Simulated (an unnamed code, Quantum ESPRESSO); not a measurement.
# Quantum ESPRESSO and the unnamed code on the carriers of Rb3SeF (invented, antiperovskite type)

Wanted: the same band-edge quantities of Rb3SeF (invented, antiperovskite type) from two programs at one cell.

Program: Quantum ESPRESSO 7.5 and the unnamed code. Level of theory: DFT PBEsol, scalar-relativistic, plane waves, GBRV ultrasoft pseudopotentials, in the first sound run; inputs show where later runs differ. Results are calculated unless marked as measured.

### Step 1. The structure

The structure is cubic, space group Pm-3m (No. 221). The conventional cell has a = 6.402 Å, b = 6.402 Å, c = 6.402 Å, α = 90.00°, β = 90.00°, γ = 90.00°. Nearest to F lie 12 Rb at 4.53 Å. Nearest to Se lie 6 Rb at 3.20 Å. Nearest to Rb lie 2 Se at 3.20 Å. Farther neighbours and most contacts between anions are not listed.

### Step 2. Ground state, Quantum ESPRESSO

The self-consistent density of the unstrained cell, on which its band runs build.

The input, scf.in:

```
 &control
    calculation='scf',
    prefix='x',
    outdir='./tmp',
    pseudo_dir='./pseudo',
    tprnfor=.true.,
    tstress=.true.,
 /
 &system
    ibrav=0,
    nat=5,
    ntyp=3,
    ecutwfc=45.0,
    ecutrho=270.0,
    occupations='fixed',
    nbnd=22,
 /
 &electrons
    conv_thr=1.0d-12,
    mixing_beta=0.7,
    electron_maxstep=100,
 /
ATOMIC_SPECIES
 F      18.9984  F.upf
 Se     78.9710  Se.upf
 Rb     85.4678  Rb.upf
CELL_PARAMETERS angstrom
     6.402488798    0.000000000    0.000000000
     0.000000000    6.402488798    0.000000000
     0.000000000    0.000000000    6.402488798
ATOMIC_POSITIONS crystal
 F      0.000000000   0.000000000   0.000000000
 Se     0.500000000   0.500000000   0.500000000
 Rb     0.500000000   0.500000000   0.000000000
 Rb     0.500000000   0.000000000   0.500000000
 Rb     0.000000000   0.500000000   0.500000000
K_POINTS automatic
 4 4 4 0 0 0
```

Started as:

```sh
$ OMP_NUM_THREADS=1 mpirun -n 4 pw.x -nk 4 -in scf.in > scf.out
```

The program printed:

```text
Program PWSCF v.7.5

     This program is part of the open-source Quantum ESPRESSO suite
     for quantum simulation of materials; please cite
         "P. Giannozzi et al., J. Phys.:Condens. Matter 21 395502 (2009);
         "P. Giannozzi et al., J. Phys.:Condens. Matter 29 465901 (2017);
         "P. Giannozzi et al., J. Chem. Phys. 152 154105 (2020);
     in publications or presentations arising from this work. More details at

     Message from routine setup:
     using ibrav=0 with symmetry is DISCOURAGED, use correct ibrav instead

     G-vector sticks info
     --------------------
     sticks:   dense  smooth     PW     G-vecs:    dense   smooth      PW
     Sum        3149    2093    593               132931    72455   11019

     Using Slab Decomposition

     bravais-lattice index     =            0
     lattice parameter (alat)  =      12.0990  a.u.
     unit-cell volume          =    1771.1000 (a.u.)^3
     number of atoms/cell      =            5
     number of atomic types    =            3
     number of electrons       =        40.00
     number of Kohn-Sham states=           22
     kinetic-energy cutoff     =      45.0000  Ry
     charge density cutoff     =     270.0000  Ry
     scf convergence threshold =      1.0E-12
     mixing beta               =       0.7000
     number of iterations used =            8  plain     mixing
     Exchange-correlation= SLA  PW   PSX  PSC
                           (   1   4  10   8   0   0   0)

     celldm(1)=  12.098950  celldm(2)=   0.000000  celldm(3)=   0.000000
     celldm(4)=   0.000000  celldm(5)=   0.000000  celldm(6)=   0.000000

     crystal axes: (cart. coord. in units of alat)
               a(1) = (   1.000000   0.000000   0.000000 )
               a(2) = (   0.000000   1.000000   0.000000 )
               a(3) = (   0.000000   0.000000   1.000000 )

     reciprocal axes: (cart. coord. in units 2 pi/alat)
               b(1) = (  1.000000  0.000000  0.000000 )
               b(2) = (  0.000000  1.000000  0.000000 )
               b(3) = (  0.000000  0.000000  1.000000 )

     PseudoPot. # 1 for F  read from file:
     ./pseudo/F.upf
     Pseudo is Ultrasoft, Zval =  7.0
     Using radial grid of  799 points,  4 beta functions with:
                l(1) =   0
                l(2) =   0
                l(3) =   1
                l(4) =   1
     Q(r) pseudized with  8 coefficients,  rinner =    0.950   0.950   0.950

     PseudoPot. # 2 for Se read from file:
     ./pseudo/Se.upf
     Pseudo is Ultrasoft + core correction, Zval =  6.0
     Using radial grid of  877 points,  6 beta functions with:
                l(1) =   0
                l(2) =   0
                l(3) =   1
                l(4) =   1
                l(5) =   2
                l(6) =   2
     Q(r) pseudized with  8 coefficients,  rinner =    1.300   1.300   1.300
                                                       1.300   1.300

     PseudoPot. # 3 for Rb read from file:
     ./pseudo/Rb.upf
     Pseudo is Ultrasoft + core correction, Zval =  9.0
     Using radial grid of  881 points,  6 beta functions with:
                l(1) =   0
                l(2) =   0
                l(3) =   1
                l(4) =   1
                l(5) =   2
                l(6) =   2
     Q(r) pseudized with  8 coefficients,  rinner =    1.900   1.900   1.900
                                                       1.900   1.900

     atomic species   valence    mass     pseudopotential
     F                 7.00    18.99840     F ( 1.00)
     Se                6.00    78.97100     Se( 1.00)
     Rb                9.00    85.46780     Rb( 1.00)

     48 Sym. Ops., with inversion, found

   Cartesian axes

     site n.     atom                  positions (alat units)
         1        F      tau(   1) = (   0.0000000   0.0000000   0.0000000  )
         2        Se     tau(   2) = (   0.5000000   0.5000000   0.5000000  )
         3        Rb     tau(   3) = (   0.5000000   0.5000000   0.0000000  )
         4        Rb     tau(   4) = (   0.5000000   0.0000000   0.5000000  )
         5        Rb     tau(   5) = (   0.0000000   0.5000000   0.5000000  )

     number of k points=    10
                       cart. coord. in units 2pi/alat
        k(    1) = (   0.0000000   0.0000000   0.0000000), wk =   0.0312500
        k(    2) = (   0.0000000   0.0000000   0.2500000), wk =   0.1875000
        k(    3) = (   0.0000000   0.0000000  -0.5000000), wk =   0.0937500
        k(    4) = (   0.0000000   0.2500000   0.2500000), wk =   0.3750000
        k(    5) = (   0.0000000   0.2500000  -0.5000000), wk =   0.3750000
        k(    6) = (   0.0000000  -0.5000000  -0.5000000), wk =   0.0937500
        k(    7) = (   0.2500000   0.2500000   0.2500000), wk =   0.2500000
        k(    8) = (   0.2500000   0.2500000  -0.5000000), wk =   0.3750000
        k(    9) = (   0.2500000  -0.5000000  -0.5000000), wk =   0.1875000
        k(   10) = (  -0.5000000  -0.5000000  -0.5000000), wk =   0.0312500

     Dense  grid:   132931 G-vectors     FFT dimensions: (  64,  64,  64)

     Smooth grid:    72455 G-vectors     FFT dimensions: (  54,  54,  54)

     Initial potential from superposition of free atoms

     starting charge      38.4827, renormalised to      40.0000

     negative rho (up, down):  2.204E-01 0.000E+00
     Starting wfcs are   38 randomized atomic wfcs

     per-process dynamical memory:    96.9 Mb

     Self-consistent Calculation

     iteration #  1     ecut=    45.00 Ry     beta= 0.70
     Davidson diagonalization with overlap
     ethr =  1.00E-02,  avg # of iterations =  2.0

     negative rho (up, down):  2.091E-01 0.000E+00

     total energy              =    -251.26499970 Ry
     estimated scf accuracy    <       0.57534842 Ry

     iteration #  2     ecut=    45.00 Ry     beta= 0.70
     Davidson diagonalization with overlap
     ethr =  1.44E-03,  avg # of iterations =  3.0

     negative rho (up, down):  2.119E-01 0.000E+00

     total energy              =    -251.38203929 Ry
     estimated scf accuracy    <       0.35090707 Ry

     iteration #  3     ecut=    45.00 Ry     beta= 0.70
     Davidson diagonalization with overlap
     ethr =  8.77E-04,  avg # of iterations =  2.0

     negative rho (up, down):  2.132E-01 0.000E+00

     total energy              =    -251.46304498 Ry
     estimated scf accuracy    <       0.02712725 Ry

     iteration #  4     ecut=    45.00 Ry     beta= 0.70
     Davidson diagonalization with overlap
     ethr =  6.78E-05,  avg # of iterations =  2.8

     negative rho (up, down):  2.135E-01 0.000E+00

     total energy              =    -251.46817621 Ry
     estimated scf accuracy    <       0.00960578 Ry

     iteration #  5     ecut=    45.00 Ry     beta= 0.70
     Davidson diagonalization with overlap
     ethr =  2.40E-05,  avg # of iterations =  3.0

     negative rho (up, down):  2.133E-01 0.000E+00

     total energy              =    -251.47007656 Ry
     estimated scf accuracy    <       0.00059617 Ry

     iteration #  6     ecut=    45.00 Ry     beta= 0.70
     Davidson diagonalization with overlap
     ethr =  1.49E-06,  avg # of iterations =  3.8

     negative rho (up, down):  2.132E-01 0.000E+00

     total energy              =    -251.47022526 Ry
     estimated scf accuracy    <       0.00002881 Ry

     iteration #  7     ecut=    45.00 Ry     beta= 0.70
     Davidson diagonalization with overlap
     ethr =  7.20E-08,  avg # of iterations =  4.5

     negative rho (up, down):  2.131E-01 0.000E+00

     total energy              =    -251.47023579 Ry
     estimated scf accuracy    <       0.00000007 Ry

     iteration #  8     ecut=    45.00 Ry     beta= 0.70
     Davidson diagonalization with overlap
     ethr =  1.83E-10,  avg # of iterations =  6.4

     negative rho (up, down):  2.130E-01 0.000E+00

     total energy              =    -251.47023607 Ry
     estimated scf accuracy    <       0.00000013 Ry

     iteration #  9     ecut=    45.00 Ry     beta= 0.70
     Davidson diagonalization with overlap
     ethr =  1.83E-10,  avg # of iterations =  3.9

     negative rho (up, down):  2.130E-01 0.000E+00

     total energy              =    -251.47023611 Ry
     estimated scf accuracy    <       0.00000001 Ry

     iteration # 10     ecut=    45.00 Ry     beta= 0.70
     Davidson diagonalization with overlap
     ethr =  3.15E-11,  avg # of iterations =  2.0

     negative rho (up, down):  2.130E-01 0.000E+00

     total energy              =    -251.47023611 Ry
     estimated scf accuracy    <          2.2E-11 Ry

     iteration # 11     ecut=    45.00 Ry     beta= 0.70
     Davidson diagonalization with overlap
     ethr =  1.00E-13,  avg # of iterations =  8.9

     negative rho (up, down):  2.130E-01 0.000E+00

     total energy              =    -251.47023611 Ry
     estimated scf accuracy    <          6.6E-11 Ry

     iteration # 12     ecut=    45.00 Ry     beta= 0.70
     Davidson diagonalization with overlap
     ethr =  1.00E-13,  avg # of iterations =  3.0

     negative rho (up, down):  2.130E-01 0.000E+00

     total energy              =    -251.47023611 Ry
     estimated scf accuracy    <          6.9E-12 Ry

     iteration # 13     ecut=    45.00 Ry     beta= 0.70
     Davidson diagonalization with overlap
     ethr =  1.00E-13,  avg # of iterations =  2.0

     negative rho (up, down):  2.130E-01 0.000E+00

     End of self-consistent calculation

          k = 0.0000 0.0000 0.0000 (  9045 PWs)   bands (ev):

   -25.7587 -25.7389 -25.7389 -17.8123 -10.0028 -10.0028 -10.0028  -9.9174
    -9.9174  -9.9174  -9.7495  -9.7495  -9.7495  -9.4124   0.3745   0.3745
     0.3745   1.0012   1.0012   1.0012   2.5936   4.8890

          k = 0.0000 0.0000 0.2500 (  8986 PWs)   bands (ev):

   -25.7562 -25.7414 -25.7389 -17.8123 -10.1289  -9.9877  -9.9877  -9.9351
    -9.9225  -9.9225  -9.9188  -9.7599  -9.7599  -9.0241   0.3463   0.3746
     0.3746   0.5210   0.9562   0.9562   2.9901   4.7193

          k = 0.0000 0.0000-0.5000 (  9026 PWs)   bands (ev):

   -25.7521 -25.7453 -25.7389 -17.8123 -10.2753  -9.9663  -9.9663  -9.9540
    -9.9332  -9.9332  -9.9202  -9.7709  -9.7709  -8.7785   0.1188   0.3264
     0.3748   0.3748   0.9129   0.9129   3.7044   4.0282

          k = 0.0000 0.2500 0.2500 (  9036 PWs)   bands (ev):

   -25.7539 -25.7421 -25.7403 -17.8123 -10.3160  -9.9729  -9.9728  -9.9560
    -9.9301  -9.9252  -9.8956  -9.7723  -9.7197  -8.8103   0.3196   0.3373
     0.3740   0.4864   0.5388   0.9135   3.3502   4.9077

          k = 0.0000 0.2500-0.5000 (  9070 PWs)   bands (ev):

   -25.7501 -25.7453 -25.7408 -17.8123 -10.4437  -9.9897  -9.9514  -9.9425
    -9.9370  -9.9330  -9.8804  -9.7862  -9.7090  -8.6180   0.0666   0.2891
     0.3735   0.3839   0.5013   0.8725   4.0821   4.2344

          k = 0.0000-0.5000-0.5000 (  9076 PWs)   bands (ev):

   -25.7455 -25.7453 -25.7453 -17.8123 -10.5625 -10.0103  -9.9371  -9.9371
    -9.9329  -9.9329  -9.8594  -9.8051  -9.6728  -8.4594   0.0208   0.0208
     0.3722   0.3873   0.3873   0.8337   4.8236   4.8236

          k = 0.2500 0.2500 0.2500 (  9033 PWs)   bands (ev):

   -25.7520 -25.7421 -25.7421 -17.8123 -10.4667  -9.9785  -9.9735  -9.9735
    -9.9100  -9.9100  -9.8885  -9.7251  -9.7251  -8.6422   0.3076   0.3346
     0.3346   0.4779   0.4871   0.4871   3.6833   5.1430

          k = 0.2500 0.2500-0.5000 (  9010 PWs)   bands (ev):

   -25.7487 -25.7453 -25.7421 -17.8123 -10.5790  -9.9927  -9.9843  -9.9744
    -9.9052  -9.8856  -9.8772  -9.7311  -9.7036  -8.4785   0.0355   0.2845
     0.3674   0.3804   0.4189   0.4725   4.4222   4.4328

          k = 0.2500-0.5000-0.5000 (  9012 PWs)   bands (ev):

   -25.7454 -25.7453 -25.7453 -17.8123 -10.6837 -10.0103  -9.9883  -9.9883
    -9.8815  -9.8815  -9.8594  -9.7264  -9.6727  -8.3365   0.0045   0.0045
     0.3664   0.3724   0.3724   0.3782   4.8232   5.0293

          k =-0.5000-0.5000-0.5000 (  9104 PWs)   bands (ev):

   -25.7453 -25.7453 -25.7453 -17.8122 -10.7810 -10.0103 -10.0103 -10.0103
    -9.8593  -9.8593  -9.8593  -9.6726  -9.6726  -8.2088  -0.0136  -0.0136
    -0.0136   0.3606   0.3606   0.3606   5.0089   5.5445

     highest occupied, lowest unoccupied level (ev):     1.0012    2.5936

!    total energy              =    -251.47023611 Ry
     estimated scf accuracy    <          2.3E-13 Ry

     The total energy is the sum of the following terms:
     one-electron contribution =    -115.59083281 Ry
     hartree contribution      =      68.46657050 Ry
     xc contribution           =     -77.69227069 Ry
     ewald contribution        =    -126.65370311 Ry

     convergence has been achieved in  13 iterations

     negative rho (up, down):  2.130E-01 0.000E+00

     Forces acting on atoms (cartesian axes, Ry/au):

     atom    1 type  1   force =     0.00000000    0.00000000    0.00000000
     atom    2 type  2   force =     0.00000000    0.00000000    0.00000000
     atom    3 type  3   force =     0.00000000    0.00000000    0.00000000
     atom    4 type  3   force =     0.00000000    0.00000000    0.00000000
     atom    5 type  3   force =     0.00000000    0.00000000    0.00000000

     Total force =     0.000000     Total SCF correction =     0.000000

     Computing stress (Cartesian axis) and pressure

     negative rho (up, down):  2.130E-01 0.000E+00
          total   stress  (Ry/bohr**3)                   (kbar)     P=        0.00
   0.00000003   0.00000000   0.00000000            0.00        0.00        0.00
   0.00000000   0.00000003   0.00000000            0.00        0.00        0.00
   0.00000000   0.00000000   0.00000003            0.00        0.00        0.00

     Writing all to output data dir ./tmp/x.save/ :
     XML data file, charge density, pseudopotentials, collected wavefunctions

   JOB DONE.
```

It took 25 s on 4 MPI ranks of Arm Neoverse V2, shared host; peak memory 0.25 GiB.

Numbers from this step:

```yaml
free_energy: -3421.4269 eV
energy_per_atom: -684.2854 eV
volume_per_atom: 52.49 Å³
pressure: 0 GPa
gap_on_the_ground_state_mesh: 1.592 eV
```

At this level the gap is 1.59 eV on the k-mesh of the self-consistent run, which can miss the band edges.

(Continued in part 2 of 4.)

[Launcher and loader lines and one remark on files are left out of these logs.]

[Logs are printed without paths, hosts, clocks, repeated set-up lines and the standing remarks that a program may print on its own settings, such as how far it seeks lower states.]

[Hosts, paths, dates, database ids (printed as entryN), source tags and the programs' standing remarks are cut or masked in the printed files.]
